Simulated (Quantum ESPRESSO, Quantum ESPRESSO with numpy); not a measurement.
# ZnH2 (invented, CdI2 type): deformation potentials from strained cells, part 3 of 3

Wanted: volume and shear deformation potentials of ZnH2 (invented, CdI2 type), with elastic constants from the same runs. The cell was relaxed beforehand at this level; its volume lies 35.0 % under that of the starting entry.

Quantum ESPRESSO 7.5; DFT PBEsol, scalar-relativistic, plane waves, GBRV ultrasoft pseudopotentials.

So far. Step 2 (Ground state): At this level the gap is 1.72 eV on the k-mesh of the self-consistent run, which can miss the band edges. Step 3 (Effective masses): The refined gap is 1.686 eV, 39 meV under the value on the ground-state mesh, which misses an extremum.

## (15) Strained cell: along z, -1 %

bands.in reads:

```
 &control
  verbosity = 'high'
    calculation='bands',
    prefix='x',
    outdir='./tmp',
    pseudo_dir='./pseudo',
 /
 &system
  nbnd = 17
    ibrav=0,
    nat=3,
    ntyp=2,
    ecutwfc=45.0,
    ecutrho=270.0,
    occupations='fixed',
 /
 &electrons
  diago_full_acc = .true.
  diago_thr_init = 1.0d-9
    conv_thr=1.0d-10,
    mixing_beta=0.7,
    electron_maxstep=100,
 /
 ATOMIC_SPECIES
 Zn     65.3800  Zn.upf
 H       1.0080  H.upf
CELL_PARAMETERS angstrom
     2.738822205    0.000000000    0.000000000
    -1.369411103    2.371889606    0.000000000
     0.000000000    0.000000000    4.219580515
ATOMIC_POSITIONS crystal
 Zn     0.000000000   0.000000000   0.000000000
 H      0.333333333   0.666666667   0.233285394
 H      0.666666667   0.333333333   0.766714606
K_POINTS crystal
 7
   0.333333333  0.333333333  0.000000000 1
  -0.440545951  0.440545951  0.418046815 1
   0.000000000 -0.440545951  0.418046815 1
  -0.440545951  0.000000000 -0.418046815 1
  -0.469560281  0.234780141  0.000000000 1
  -0.234780141 -0.234780141  0.000000000 1
  -0.234780141  0.469560281  0.000000000 1
```

Run with:

```sh
$ OMP_NUM_THREADS=1 mpirun -n 4 pw.x -nk 4 -in bands.in > bands.out
```

The log of the run:

```text
[banner, memory and clock lines left out]
Program PWSCF v.7.5

     Atomic positions and unit cell read from directory:
     ./tmp/x.save/

     Message from routine setup:
     using ibrav=0 with symmetry is DISCOURAGED, use correct ibrav instead

     G-vector sticks info

     bravais-lattice index     =            0
     lattice parameter (alat)  =       5.1756  a.u.
     unit-cell volume          =     184.9798 (a.u.)^3
     number of atoms/cell      =            3
     number of atomic types    =            2
     number of electrons       =        22.00
[...]
k =-0.4405 0.2543 0.2713 (   934 PWs)   bands (ev):

  -119.2384 -73.5751 -73.5672 -73.5604  -1.9225  -1.0547  -0.3898  -0.2975
[...]
22.0881

          k = 0.0000-0.5087 0.2713 (   934 PWs)   bands (ev):

[...]
22.0881

          k =-0.4405-0.2543-0.2713 (   934 PWs)   bands (ev):

[...]
22.0881

     [... levels at further points cut ...]
          k =-0.2348 0.4067 0.0000 (   943 PWs)   bands (ev):

  -119.2385 -73.5716 -73.5674 -73.5635  -1.4494  -1.2568  -0.7950  -0.4995
    -0.3316   1.0429   5.9760   9.9198  11.5493  13.4473  16.6548  17.7453
    21.3672

     XML data file, pseudopotentials, collected wavefunctions
```

The job ended after 1.8 s (4 MPI ranks of Intel Xeon Platinum 8375C at 2.90GHz (Ice Lake), shared host; peak memory 0.15 GiB).

From the highest filled level of the list; bands 1 to 11 are filled. Levels at the listed points:

| k1 | k2 | k3 | band 9 (eV) | band 10 (eV) | band 11 (eV) | band 12 (eV) | band 13 (eV) | band 14 (eV) |
| --- | --- | --- | --- | --- | --- | --- | --- | --- |
| 0.3333 | 0.3333 | 0 | -6.315 | -1.723 | -1.723 | 1.639 | 7.581 | 7.581 |
| -0.4405 | 0.4405 | 0.418 | -6.015 | -4.771 | -0.9236 | 2.214 | 4.14 | 11.34 |
| 0 | -0.4405 | 0.418 | -6.015 | -4.771 | -0.9236 | 2.214 | 4.14 | 11.34 |
| -0.4405 | 0 | -0.418 | -6.015 | -4.771 | -0.9236 | 2.214 | 4.14 | 11.34 |
| -0.4696 | 0.2348 | 0 | -6.308 | -4.933 | 0 | 3.944 | 5.573 | 7.471 |
| -0.2348 | -0.2348 | 0 | -6.308 | -4.933 | 0 | 3.944 | 5.573 | 7.471 |
| -0.2348 | 0.4696 | 0 | -6.308 | -4.933 | 0 | 3.944 | 5.573 | 7.471 |

## (16) Deformation potentials

Levels of different cells share no zero. Differences between bands need none; single edges are taken against the potential at the nuclei and a deep semicore band.

This step: DFT PBEsol, scalar-relativistic, plane waves, GBRV ultrasoft pseudopotentials (Quantum ESPRESSO with numpy post-processing).

This step gave:

```
modulus for uniform scaling (Voigt)     : 42.7 GPa
conduction volume potential             : -4.552 eV, from the deepest semicore band
valence volume potential                : -2.498 eV, from the deepest semicore band
longitudinal constants                  : 120.7, 120.7, 17.6 GPa, along x, y and z of the run's Cartesian frame, ions relaxed
effective acoustic potentials           : 6.06, 2.99 eV, electrons and holes, as the scattering model takes them: the volume part, with a shear part where a uniaxial potential or b and d were obtained; below cubic symmetry the r.m.s. over the strain directions that were run, each counted once
bulk modulus                            : 14.8 GPa
volume deformation potential of the gap : -2.054 eV, dE_gap/dlnV
pressure coefficient of the gap         : -198.4 meV/GPa
```

Central differences at +-0.01; hydro per unit volume strain; mean over a degenerate set; potential at the nuclei: smooth potential under a Gaussian of 0.2 Å, mean over atoms; neither reference gives absolute potentials. Deformation, by row:

| strain | band | point | kx (Å⁻¹) | ky (Å⁻¹) | kz (Å⁻¹) | dE/d(strain), from the electrostatic potential at the nuclei (eV) | the same from the deepest semicore band (eV) | lowest branch less the mean (eV) | highest branch less the mean (eV) |
| --- | --- | --- | --- | --- | --- | --- | --- | --- | --- |
| hydro | conduction | K | -1.529 | 0 | 0 | -4.47 | -4.552 | - | - |
| hydro | conduction | (0,0.44,-0.42) | -1.011 | 0.584 | 0.616 | -0.816 | -0.899 | - | - |
| hydro | valence | Γ-K 0.70 | -1.077 | 0 | 0 | -2.416 | -2.498 | - | - |
| xx | conduction | K | -1.529 | 0 | 0 | -7.991 | -8.149 | - | - |
| xx | conduction | (0,0.44,-0.42) | -1.011 | 0.584 | 0.616 | -5.384 | -5.541 | - | - |
| xx | conduction | (0,0.44,-0.42) | 0 | -1.167 | 0.616 | 3.544 | 3.387 | - | - |
| xx | valence | Γ-K 0.70 | -1.077 | 0 | 0 | -6.221 | -6.378 | - | - |
| xx | valence | Γ-K 0.70 | -0.539 | -0.933 | 0 | -0.853 | -1.01 | - | - |
| zz | conduction | K | -1.529 | 0 | 0 | 2.574 | 2.637 | - | - |
| zz | conduction | (0,0.44,-0.42) | -1.011 | 0.584 | 0.616 | 2.387 | 2.449 | - | - |
| zz | valence | Γ-K 0.70 | -1.077 | 0 | 0 | -1.956 | -1.893 | - | - |

One per cent more volume, by uniform scaling, moves the gap of 1.69 eV by -21 meV.

## (17) What came out

| Item | Value |
| --- | --- |
| modulus for uniform scaling (Voigt) | 42.7 GPa |
| conduction volume potential | -4.552 eV, from the deepest semicore band |
| valence volume potential | -2.498 eV, from the deepest semicore band |
| longitudinal constants | 120.7, 120.7, 17.6 GPa, along x, y and z of the run's Cartesian frame, ions relaxed |
| effective acoustic potentials | 6.06, 2.99 eV, electrons and holes, as the scattering model takes them: the volume part, with a shear part where a uniaxial potential or b and d were obtained; below cubic symmetry the r.m.s. over the strain directions that were run, each counted once |
| bulk modulus | 14.8 GPa |
| volume deformation potential of the gap | -2.054 eV, dE_gap/dlnV |
| pressure coefficient of the gap | -198.4 meV/GPa |

**Reading.** The gap changes by -2.05 eV per unit of uniform volume strain, and by -198 meV per GPa of hydrostatic pressure. Uniform shrinking of the cell opens the gap. Pressure strains the axes unevenly, the soft one most, so the pressure coefficient follows from the strain along each axis and is not the volume potential over the bulk modulus. Differences between bands need no reference. Shifts of a single edge depend on the reference, and neither one used here is absolute. The structure was built on a prototype and is not known to exist; its stability against other structures was not tested. Below cubic symmetry pressure strains the axes unequally, so the pressure coefficient is built from the potentials along the axes and differs from −a/B.

[Launcher and loader lines and one remark on files are left out of these logs.]

[Logs are printed without paths, hosts, clocks, repeated set-up lines and the standing remarks that a program may print on its own settings, such as how far it seeks lower states.]

[Hosts, paths, dates, database ids (printed as entryN), source tags and the programs' standing remarks are cut or masked in the printed files.]
